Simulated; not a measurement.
# Binding across the interface in h-BN/Zr2CO2 MXene heterobilayer (59 atoms), part 2 of 3

How much energy holds the two parts of h-BN/Zr2CO2 MXene heterobilayer (59 atoms) together, and how does it fall off with distance?

Kohn-Sham DFT, PBE+D3(BJ), PAW (set soft_2), plane waves.

So far. Step 2 (Single point at the start): The r.m.s. force at the start is 0.43 eV/Å. Step 3 (Relaxation): The relaxation converged after 5 steps, 0.360 eV below its start, with a largest force component of 0.0094 eV/Å.

## Step 4: Single point at the relaxed geometry

The electronic structure is read at the final geometry, in a run of its own.

The input, input.yaml:

```yaml
crystal:
  lattice:
    - [8.7158, 0.0, 0.0]
    - [-4.3579, 7.5481, 0.0]
    - [0.0, 0.0, 21.68]
  atoms:
    - { symbol: B, position: [0.16719, 0.66692, 0.32055] }
    - { symbol: "N", position: [0.16705, 0.50029, 0.31935] }
    - { symbol: B, position: [0.3339, 0.00032, 0.3238] }
    - { symbol: "N", position: [0.3339, 0.83362, 0.32235] }
    - { symbol: B, position: [0.16684, 0.16692, 0.32277] }
    - { symbol: "N", position: [0.16709, 0.00023, 0.32377] }
    [... 47 atom lines left out ...]
    - { symbol: O, position: [0.78475, 0.26164, 0.46491] }
    - { symbol: C, position: [0.73721, 0.45225, 0.57152] }
    - { symbol: Zr, position: [0.92762, 0.69038, 0.6358] }
    - { symbol: Zr, position: [0.97525, 0.49989, 0.50737] }
    - { symbol: O, position: [0.97525, 0.49988, 0.6784] }
    - { symbol: O, position: [0.92752, 0.69035, 0.46492] }
kpoints:
  mp_grid: { grid: [3, 3, 1] }
hamiltonian:
  xc: pbe
  dispersion: d3bj
scf:
  occupations: { method: fermi_dirac, width: 0.05 }
output:
  forces: true
  populations: true
  dos:
    method: { smearing: { sigma: 0.15 } }
    de: 0.1
    projected:
      site_lists:
        B: [B]
        C: [C]
        "N": ["N"]
        O: [O]
        Zr: [Zr]
        layer_1: [0, 1, 2, 3, 4, 5, 6, 7, 8, 9, 10, 11, 12, 13, 14, 15, 16, 17, 18, 19, 20, 21, 22, 23]
        layer_2: [24, 25, 26, 27, 28, 29, 30, 31, 32, 33, 34, 35, 36, 37, 38, 39, 40, 41, 42, 43, 44, 45, 46, 47, 48, 49, 50, 51, 52, 53, 54, 55, 56, 57, 58]
  eigenvalues: true
  write_density: true
  write_potential: true
  volumetric_format: npy
  elf: true
```

On the command line:

```sh
> dft run input.yaml --threads 4 --pin off --max-ram 15872MiB --backend cpu --events-out ev --progress --plain --runs-dir out
```

Numbers of over 12 decimals in the logs are rounded to 6 here.

Output:

```text
[...]
Crystal: 59 atoms, lattice volume = 1426.278 Å³
Basis set: ecut = 420 eV, 27919 PW (Γ), exchange–correlation on 120×120×300 points (8 copies of the dense FFT grid, shifted against one another)
Bands: 247, of which v1, the nominal top of the filled ones, is band 188 counted from 1 (187 counted from 0)
Symmetry: 1 space group operations
[...]
k-points: 5 of 9 (time reversal used)
[...]
SCF iter   1: F=—  HF=-74837.199238 eV  |F-HF|=—  |Δ(HF+E_count)|=         —  Δρ=3.81e-3  dr2=4.07e-1  ethr=1.77e-3  ⟨swp⟩=8.0  Hψ=5823  notcnv=0  defer=68
[...]
SCF iter  10: F=-74837.143936 eV  HF=-74837.143936 eV  |F-HF|=2.37e-7  |Δ(HF+E_count)|=   2.31e-7  Δρ=1.50e-6  dr2=2.22e-8  ethr=2.66e-11  ⟨swp⟩=21.0  Hψ=11712  notcnv=0
SCF 1 converged in 10 iterations: F = -74837.143936 eV  dr2 = 2.22e-8
[...]
WARN: The output density's exchange-correlation potential varies sharply where the density is thin. Do not read a vacuum level from v_tot or v_xc, or from such a field of the output density. On a cell that repeats whose density bears no net charge and no dipole along the vacuum's axis use v_es (v_loc + v_h of the components); [...]
SCF converged after 10 iterations
Free energy (F): -74837.143936 eV
[...]
Internal energy: -74837.143914 eV  (E = F + TS)
E sigma→0 (E₀):  -74837.143925 eV
Entropy (-TS):   -0.000023 eV (-0.000 meV/atom)
Fermi energy:    2.413639 eV
[...]
--- Forces (eV/Å), atoms counted from 1 ---
  atom   1  B      0.00079242     0.00209388     0.00588787
  atom   2  N     -0.00107528    -0.00263746     0.00234009
  atom   3  B      0.00165235    -0.00071836     0.00627482
  atom   4  N     -0.00105873     0.00064702     0.00242976
  atom   5  B      0.00068021    -0.00241780     0.00584750
  atom   6  N      0.00000473    -0.00152620     0.00151801
  atom   7  B      0.00226420     0.00104460     0.00273282
  atom   8  N     -0.00297202     0.00208912     0.00191691
  atom   9  B     -0.00015050     0.00101346     0.00269630
  atom  10  N     -0.00005968    -0.00094694     0.00310772
  atom  11  B      0.00189342     0.00238139     0.00350732
  atom  12  N     -0.00116338    -0.00123666     0.00206693
  atom  13  B      0.00077782     0.00079076     0.00181507
  atom  14  N      0.00084301    -0.00065639     0.00367950
[...]
atom  58  O     -0.00034417     0.00003386    -0.00162613
  atom  59  O      0.00117979    -0.00069780    -0.00489133
  max |Σ_I F_I| component: 4.48e-4 eV/Å
--- Band table (eV; the first three rows and the last of 5) ---
[...]
--- Löwdin populations: 59 sites ---
  site symbol       q [e]
     0      B      2.5907
     1      N      5.3441
     2      B      2.5871
[...]
58      O      6.6249
  spilling = 0.005077 (of n_electrons = 376.000000)
```

Run time: 2.5 min. Hardware: 4 threads of Arm Neoverse V1, shared host; peak memory 6.4 GiB.

The program notes that the exchange-correlation potential is rough where the density is thin.

The run gave:

| Item | Value |
| --- | --- |
| free energy | -74837.1439 eV |
| free energy per atom | -1268.4262 eV/atom |
| SCF cycles | 10 |
| r.m.s. force component | 0.00245 eV/Å |
| longest force | 0.0084 eV/Å |
| Fermi energy | 2.414 eV |
| gap (highest filled to lowest empty level) | 1.074 eV |
| potential in mid-vacuum, over the Fermi level | 4.829 eV |
| potential 4.5 Å over the upper face | 4.847 eV |
| potential 4.5 Å under the lower face | 4.81 eV |
| spilling of the projection | 0.005077 |

Löwdin charges by element (they lack the spilled electrons, 0.032 e an atom on average):

```csv
element,coordination,atoms,mean charge (e),spread,least,most
B,all,12,0.409,0.0021,0.405,0.413
C,all,7,-0.896,1.0e-4,-0.896,-0.896
N,all,12,-0.346,0.0014,-0.349,-0.344
O,all,14,-0.628,0.003,-0.631,-0.624
Zr,all,14,1.16,0.0039,1.15,1.16
```

By region:

| region | atoms | mean length of the force (eV/Å) |
| --- | --- | --- |
| layer 1 | 24 | 0.004 |
| layer 2 | 35 | 0.003 |

Density of states as counts of states in windows of 1 eV (from the Fermi level), total and the larger projections:

```csv
from (eV),to (eV),total,layer 2,Zr d,layer 1,O p,N p,C p
-14,-11,0.0,0.0,0.0,0.0,0.0,0.0,0.0
-11,-10,4.4,4.2,0.5,0.2,0.1,0.2,0.0
-10,-9,18.6,9.8,2.5,8.7,0.1,5.7,0.0
-9,-8,4.2,0.0,0.0,4.2,0.0,2.7,0.0
-8,-7,5.7,0.0,0.0,5.6,0.0,3.7,0.0
-7,-6,11.4,1.9,0.6,9.4,0.9,6.1,0.2
-6,-5,45.0,34.0,9.0,10.8,21.5,6.9,1.7
-5,-4,57.3,45.6,8.0,11.3,33.5,7.6,2.1
-4,-3,15.3,7.1,1.8,8.0,2.6,5.7,2.4
-3,-2,26.5,17.9,5.2,8.3,4.1,6.5,7.9
-2,-1,22.7,17.6,3.9,4.9,4.2,4.4,8.8
-1,0,0.9,0.8,0.2,0.1,0.2,0.1,0.5
0,1,6.3,6.2,4.5,0.0,1.4,0.0,0.2
1,2,9.5,9.3,7.4,0.0,1.2,0.0,0.5
2,3,24.1,23.5,19.7,0.2,1.6,0.0,1.5
3,4,39.7,34.4,27.4,4.4,2.4,0.4,3.0
```

Between -26 and -14 eV lie 52 more states.

The stored curve holds about 264 of the 376 electrons; the rest, give or take the few that broadening carries across the Fermi level, lie in deeper levels below its range.

The levels nearest the highest filled one (over half full), pooled over k-points and spins:

```
level less the highest filled one (eV)  occupation
                                -0.564           2
                                -0.522           2
                                -0.522           2
                                -0.522           2
                                     0           2
                                     0           2
                                  1.07           0
                                  1.07           0
                                  1.07           0
                                  1.14           0
                                  1.14           0
                                  1.14           0
```

Planar average of the electrostatic potential energy along the normal, with the Fermi level as zero, after a running mean with a triangular window 4 Å wide at its base:

| height (Å) | potential energy (eV) |
| --- | --- |
| 0.0 | 4.83 |
| 0.6 | 4.82 |
| 1.3 | 4.82 |
| 1.9 | 4.81 |
| 2.5 | 4.81 |
| 3.0 | 4.80 |
| 3.8 | 4.77 |
| 4.3 | 4.56 |
| 4.9 | 3.28 |
| 5.5 | 0.28 |
| 6.2 | -4.12 |
| 6.8 | -6.74 |
| 7.4 | -6.12 |
| 7.9 | -3.36 |
| 8.7 | -0.96 |
| 9.3 | -1.71 |
| 9.8 | -5.13 |
| 10.4 | -8.63 |
| 11.1 | -10.61 |
| 11.7 | -10.20 |
| 12.3 | -9.81 |
| 12.9 | -9.98 |
| 13.6 | -10.60 |
| 14.2 | -9.52 |
| 14.7 | -6.41 |
| 15.3 | -2.29 |
| 16.0 | 2.11 |
| 16.6 | 4.01 |
| 17.2 | 4.72 |
| 17.8 | 4.84 |
| 18.5 | 4.85 |
| 19.1 | 4.85 |
| 19.7 | 4.84 |
| 20.2 | 4.84 |
| 21.0 | 4.83 |
| 21.5 | 4.83 |

Electrostatic potential energy in the ca plane at fractional y = 0.000, with atoms of B and N and Zr and O and C within 0.2 Å of it. With pseudopotentials it is smooth inside the atoms' cores, unlike the true potential.

Ten even steps from '0' (-49 eV) to '9' (7 eV), each cell a mean:
```
99999999999999999999899988766789999999999999
99999999878999999988888888887889999999999999
99999998413799999876567899988899999999999999
99999997100699999862026899998867999999999999
99999997313799999851005899988646999999999999
99999998646899999863136899888768999999999999
99999998302899999886567899888889999999999999
99999997100799999988888778888899999999999999
99999998413899999999997214899999999999999999
99999999878999999999996102899999999999999999
99999999999999999999998425888899999999999999
99999999999999999999999888877789999999999999
99999999988999999778999997521478999999999999
99999998645899996215899986100058999999999999
99999997201699995104899986100048999999999999
99999997200699998437899987300268999999999999
99999998635899999887788998644689999999999999
99999999634899999875457899888889999999999999
99999998200699999851015899998757999999999999
99999998201799999851015899988646999999999999
99999999756999999863236899877778999999999999
99999999999999999987678998766789999999999999
99999999999999999988889998755689999999999999
```
Columns run along c (16.0 Å, from fractional 0.17 to 0.91 of the cell; values clipped at the 3rd and 97th percentile), rows up along a (8.7 Å). Atoms in or near the plane, at fractional coordinates: B at (0.32, 0.33), N at (0.32, 0.17), B at (0.32, 0.83), N at (0.32, 0.67), Zr at (0.64, 0.36), O at (0.46, 0.36), C at (0.57, 0.59).

Valence density in the ca plane at fractional y = 0.000, with atoms of B and N and Zr and O and C within 0.2 Å of it. It is the smooth field of the valence electrons, not physical close to the nuclei.

Values in e/Å³, 12 rows by 16 columns, each cell a mean:
```
0.0 0.0 0.1 0.3 0.1 0.0 0.2 0.2 0.4 0.4 0.3 0.1 0.0 0.0 0.0 0.0
0.0 0.0 0.2 0.5 0.2 0.0 0.3 1.3 0.4 0.2 0.5 0.6 0.0 0.0 0.0 0.0
0.0 0.0 0.2 1.0 0.2 0.0 0.5 2.6 0.5 0.2 0.8 1.2 0.1 0.0 0.0 0.0
0.0 0.0 0.5 2.8 0.4 0.0 0.2 0.6 0.4 0.3 0.3 0.3 0.0 0.0 0.0 0.0
0.0 0.0 0.4 2.0 0.3 0.0 0.1 0.2 1.2 0.9 0.1 0.0 0.0 0.0 0.0 0.0
0.0 0.0 0.1 0.2 0.1 0.0 0.1 0.2 1.0 0.8 0.2 0.0 0.0 0.0 0.0 0.0
0.0 0.0 0.1 0.3 0.1 0.1 1.3 0.3 0.3 0.9 1.7 0.1 0.0 0.0 0.0 0.0
0.0 0.0 0.2 0.5 0.2 0.4 4.4 0.7 0.1 1.9 3.4 0.3 0.0 0.0 0.0 0.0
0.0 0.0 0.2 1.0 0.2 0.1 1.0 0.4 0.2 0.7 1.4 0.2 0.0 0.0 0.0 0.0
0.0 0.0 0.4 2.8 0.5 0.0 0.4 2.0 0.4 0.2 0.6 0.9 0.0 0.0 0.0 0.0
0.0 0.0 0.3 2.0 0.4 0.0 0.5 2.1 0.4 0.2 0.7 1.0 0.0 0.0 0.0 0.0
0.0 0.0 0.1 0.2 0.1 0.1 0.4 0.4 0.3 0.4 0.6 0.2 0.0 0.0 0.0 0.0
```
Columns run along c (16.0 Å, from fractional 0.17 to 0.91 of the cell), rows up along a (8.7 Å). Atoms in or near the plane, at fractional coordinates: B at (0.32, 0.33), N at (0.32, 0.17), B at (0.32, 0.83), N at (0.32, 0.67), Zr at (0.64, 0.36), O at (0.46, 0.36), C at (0.57, 0.59).

The highest filled and lowest empty levels differ by 1.07 eV (on the run's k-points); a semilocal functional tends to put such gaps too low. Mean Löwdin charges: B +0.41, C -0.90, N -0.35, O -0.63, Zr +1.16 e (they miss 0.51 % of the electrons, so they add up to more than the cell's charge). The largest share in the top eV of filled states is C p (37 % of the projected weight), and in the lowest eV of empty states Zr d (77 % of the projected weight). The potential stands 5.35 eV above the highest filled level over the upper face and 5.31 eV under the lower one, a reading of the ionisation potential at this level, but a rough one: there is no dipole correction, and the values are taken inside the vacuum, not at the faces.

## Step 5: The lower part alone

The lower part (layer 1) is solved alone, atoms held, in the same cell.

The input, input.yaml:

```yaml
crystal:
  lattice:
    - [8.7158, 0.0, 0.0]
    - [-4.3579, 7.5481, 0.0]
    - [0.0, 0.0, 21.68]
  atoms:
    - { symbol: B, position: [0.16719, 0.66692, 0.32055] }
    - { symbol: "N", position: [0.16705, 0.50029, 0.31935] }
    - { symbol: B, position: [0.3339, 0.00032, 0.3238] }
    - { symbol: "N", position: [0.3339, 0.83362, 0.32235] }
    - { symbol: B, position: [0.16684, 0.16692, 0.32277] }
    - { symbol: "N", position: [0.16709, 0.00023, 0.32377] }
    [... 12 atom lines left out ...]
    - { symbol: B, position: [0.83389, 0.5005, 0.32067] }
    - { symbol: "N", position: [0.83386, 0.33392, 0.31988] }
    - { symbol: B, position: [0.00043, 0.83348, 0.32228] }
    - { symbol: "N", position: [0.00063, 0.66703, 0.32048] }
    - { symbol: B, position: [0.0004, 0.33376, 0.31976] }
    - { symbol: "N", position: [0.0003, 0.16704, 0.321] }
kpoints:
  mp_grid: { grid: [3, 3, 1] }
hamiltonian:
  xc: pbe
  dispersion: d3bj
scf:
  occupations: { method: fermi_dirac, width: 0.05 }
output:
  forces: true
  eigenvalues: true
  write_density: true
  write_potential: true
  volumetric_format: npy
```

Output:

```text
[...]
Crystal: 24 atoms, lattice volume = 1426.278 Å³
Basis set: ecut = 420 eV, 27919 PW (Γ), exchange–correlation on 120×120×300 points (8 copies of the dense FFT grid, shifted against one another)
Bands: 72, of which v1, the nominal top of the filled ones, is band 48 counted from 1 (47 counted from 0)
Symmetry: 1 space group operations
[...]
k-points: 5 of 9 (time reversal used)
[...]
SCF iter   1: F=—  HF=-6510.942054 eV  |F-HF|=—  |Δ(HF+E_count)|=         —  Δρ=1.73e-3  dr2=1.84e-2  ethr=1.77e-3  ⟨swp⟩=18.0  Hψ=3012  notcnv=0  defer=15
[...]
SCF iter   6: F=—  HF=-6510.953989 eV  |F-HF|=—  |Δ(HF+E_count)|=   2.37e-6  Δρ=6.90e-6  dr2=4.48e-7  ethr=2.21e-9  ⟨swp⟩=2.0  Hψ=498  notcnv=0  defer=91
SCF iter   7: F=-6510.953989 eV  HF=-6510.953989 eV  |F-HF|=9.81e-8  |Δ(HF+E_count)|=   4.46e-7  Δρ=1.85e-6  dr2=1.95e-8  ethr=1.04e-10  ⟨swp⟩=28.2  Hψ=3722  notcnv=0
SCF 1 converged in 7 iterations: F = -6510.953989 eV  dr2 = 1.95e-8
[...]
SCF converged after 7 iterations
Free energy (F): -6510.953989 eV
[...]
Internal energy: -6510.953989 eV  (E = F + TS)
E sigma→0 (E₀):  -6510.953989 eV
Fermi energy:    -1.904876 eV
[...]
Σ components = -6510.953989   (vs F -6510.953989, Δ=0.00e0)
--- Forces (eV/Å), atoms counted from 1 ---
  atom   1  B      0.00138134     0.04599725     0.01026936
  atom   2  N      0.00030132     0.01470218     0.07707921
  atom   3  B     -0.01258879     0.02642525    -0.07261763
  atom   4  N     -0.02821950     0.00851514     0.00727437
[...]
atom  24  N      0.02165758     0.00906993     0.03639443
  max |Σ_I F_I| component: 1.20e-5 eV/Å
--- Band table (eV; the first three rows and the last of 5) ---
[...]
```

The job ended after 26 s (4 threads; peak memory 2.3 GiB).

## Step 6: The upper part alone

The upper part (layer 2) is solved alone in the same way.

input.yaml, the sections that differ from step 5:

```yaml
crystal:
  lattice:
    - [8.7158, 0.0, 0.0]
    - [-4.3579, 7.5481, 0.0]
    - [0.0, 0.0, 21.68]
  atoms:
    - { symbol: C, position: [0.88001, 0.88086, 0.57152] }
    - { symbol: Zr, position: [0.07046, 0.11889, 0.63577] }
    - { symbol: Zr, position: [0.11808, 0.92855, 0.50717] }
    - { symbol: O, position: [0.11812, 0.92847, 0.67836] }
    - { symbol: O, position: [0.07057, 0.11904, 0.46493] }
    - { symbol: C, position: [0.02287, 0.30944, 0.57151] }
    [... 23 atom lines left out ...]
    - { symbol: O, position: [0.78475, 0.26164, 0.46491] }
    - { symbol: C, position: [0.73721, 0.45225, 0.57152] }
    - { symbol: Zr, position: [0.92762, 0.69038, 0.6358] }
    - { symbol: Zr, position: [0.97525, 0.49989, 0.50737] }
    - { symbol: O, position: [0.97525, 0.49988, 0.6784] }
    - { symbol: O, position: [0.92752, 0.69035, 0.46492] }
# kpoints, hamiltonian, scf, output: as in step 5
```

Output:

```text
[...]
Crystal: 35 atoms, lattice volume = 1426.278 Å³
Basis set: ecut = 420 eV, 27919 PW (Γ), exchange–correlation on 120×120×300 points (8 copies of the dense FFT grid, shifted against one another)
Bands: 175, of which v1, the nominal top of the filled ones, is band 140 counted from 1 (139 counted from 0)
Symmetry: 1 space group operations
[...]
k-points: 5 of 9 (time reversal used)
[...]
SCF iter   1: F=—  HF=-68324.893930 eV  |F-HF|=—  |Δ(HF+E_count)|=         —  Δρ=3.06e-3  dr2=2.03e-1  ethr=1.77e-3  ⟨swp⟩=7.4  Hψ=3838  notcnv=0  defer=41
[...]
SCF iter  10: F=-68324.867645 eV  HF=-68324.867645 eV  |F-HF|=1.59e-8  |Δ(HF+E_count)|=   1.59e-8  Δρ=1.12e-6  dr2=2.56e-8  ethr=3.57e-11  ⟨swp⟩=10.0  Hψ=5894  notcnv=0
SCF 1 converged in 10 iterations: F = -68324.867645 eV  dr2 = 2.56e-8
[...]
SCF converged after 10 iterations
Free energy (F): -68324.867645 eV
[...]
Internal energy: -68324.867622 eV  (E = F + TS)
E sigma→0 (E₀):  -68324.867633 eV
Entropy (-TS):   -0.000022 eV (-0.001 meV/atom)
Fermi energy:    0.778585 eV
[...]
--- Forces (eV/Å), atoms counted from 1 ---
  atom   1  C     -0.00015668    -0.00145861     0.00531662
  atom   2  Zr    -0.00313467     0.00275857     0.01351700
  atom   3  Zr    -0.00148802    -0.01372306     0.07068360
  atom   4  O      0.00111307    -0.00093947    -0.00205774
  atom   5  O     -0.00501913    -0.00699034    -0.08027246
  atom   6  C      0.00019695    -0.00158269     0.01106170
  atom   7  Zr    -0.00238481    -0.00138597     0.01298295
  atom   8  Zr    -0.01529013     0.01016392     0.05423206
  atom   9  O      0.00052912    -0.00031625    -0.00239786
  atom  10  O      0.00116918    -0.00621568    -0.06065796
  atom  11  C      0.00278012     0.00237390     0.01177821
  atom  12  Zr    -0.00081047    -0.00167535     0.01243726
  atom  13  Zr    -0.00172608    -0.00461742     0.05794375
  atom  14  O      0.00012809     0.00138248    -0.00323528
[...]
atom  34  O     -0.00074672     0.00012251    -0.00371026
  atom  35  O      0.00821380     0.00158949    -0.07314829
  max |Σ_I F_I| component: 1.16e-4 eV/Å
--- Band table (eV; the first three rows and the last of 5) ---
[...]
```

It took 78 s on 4 threads; peak memory 4.6 GiB.

The whole (-74837.144 eV) less the lower (-6510.954 eV) and the upper part (-68324.868 eV) leaves -1.322 eV.

## Step 7: Upper part moved by +0.3 Å

Moving the upper part rigidly maps the well in which it sits.

The input, input.yaml:

```yaml
crystal:
  lattice:
    - [8.7158, 0.0, 0.0]
    - [-4.3579, 7.5481, 0.0]
    - [0.0, 0.0, 21.68]
  atoms:
    - { symbol: B, position: [0.16719, 0.66692, 0.32055] }
    - { symbol: "N", position: [0.16705, 0.50029, 0.31935] }
    - { symbol: B, position: [0.3339, 0.00032, 0.3238] }
    - { symbol: "N", position: [0.3339, 0.83362, 0.32235] }
    - { symbol: B, position: [0.16684, 0.16692, 0.32277] }
    - { symbol: "N", position: [0.16709, 0.00023, 0.32377] }
    [... 47 atom lines left out ...]
    - { symbol: O, position: [0.78475, 0.26164, 0.47875] }
    - { symbol: C, position: [0.73721, 0.45225, 0.58536] }
    - { symbol: Zr, position: [0.92762, 0.69038, 0.64964] }
    - { symbol: Zr, position: [0.97525, 0.49989, 0.52121] }
    - { symbol: O, position: [0.97525, 0.49988, 0.69224] }
    - { symbol: O, position: [0.92752, 0.69035, 0.47876] }
kpoints:
  mp_grid: { grid: [3, 3, 1] }
hamiltonian:
  xc: pbe
  dispersion: d3bj
scf:
  occupations: { method: fermi_dirac, width: 0.05 }
output:
  forces: true
  eigenvalues: true
```

Output:

```text
[...]
Crystal: 59 atoms, lattice volume = 1426.278 Å³
Basis set: ecut = 420 eV, 27919 PW (Γ), exchange–correlation on 120×120×300 points (8 copies of the dense FFT grid, shifted against one another)
Bands: 247, of which v1, the nominal top of the filled ones, is band 188 counted from 1 (187 counted from 0)
Symmetry: 1 space group operations
[...]
k-points: 5 of 9 (time reversal used)
[...]
SCF iter   1: F=—  HF=-74837.078754 eV  |F-HF|=—  |Δ(HF+E_count)|=         —  Δρ=3.75e-3  dr2=4.20e-1  ethr=1.77e-3  ⟨swp⟩=8.0  Hψ=5840  notcnv=0  defer=61
[...]
SCF iter   5: F=—  HF=-74837.027599 eV  |F-HF|=—  |Δ(HF+E_count)|=   7.74e-4  Δρ=1.47e-4  dr2=5.46e-4  ethr=2.90e-6  ⟨swp⟩=2.0  Hψ=1527  notcnv=0  defer=92
[...]
SCF iter   9: F=—  HF=-74837.028049 eV  |F-HF|=—  |Δ(HF+E_count)|=   3.12e-7  Δρ=4.93e-6  dr2=4.00e-7  ethr=7.48e-10  ⟨swp⟩=2.0  Hψ=1657  notcnv=0  defer=93
SCF iter  10: F=-74837.028049 eV  HF=-74837.028049 eV  |F-HF|=2.06e-7  |Δ(HF+E_count)|=   2.87e-7  Δρ=1.57e-6  dr2=2.67e-8  ethr=2.66e-11  ⟨swp⟩=12.6  Hψ=4736  notcnv=0
SCF 1 converged in 10 iterations: F = -74837.028049 eV  dr2 = 2.67e-8
[...]
SCF converged after 10 iterations
Free energy (F): -74837.028049 eV
[...]
Internal energy: -74837.028027 eV  (E = F + TS)
E sigma→0 (E₀):  -74837.028038 eV
Entropy (-TS):   -0.000022 eV (-0.000 meV/atom)
Fermi energy:    2.402192 eV
[...]
Σ components = -74837.028049   (vs F -74837.028049, Δ=0.00e0)
--- Forces (eV/Å), atoms counted from 1 ---
  atom   1  B      0.00185097     0.02226933     0.03199322
  atom   2  N      0.00092807     0.00763362     0.06367812
  atom   3  B     -0.00394702     0.01181137    -0.00809826
  atom   4  N     -0.01621460     0.00798000     0.02674795
[...]
atom  59  O      0.00699591     0.00003229    -0.07036001
  max |Σ_I F_I| component: 3.45e-4 eV/Å
--- Band table (eV; the first three rows and the last of 5) ---
[...]
```

Wall time 83 s (4 threads); peak memory 6 GiB; 5.5 min of CPU time.

Upper part moved by +0.3 Å: the energy stands 0.116 eV above that of the reference.

[end of part 2 of 3]

[Logs are printed without paths, hosts, clocks, repeated set-up lines and the standing remarks that a program may print on its own settings, such as how far it seeks lower states.]

[Hosts, paths, dates, database ids (printed as entryN), source tags and the programs' standing remarks are cut or masked in the printed files.]
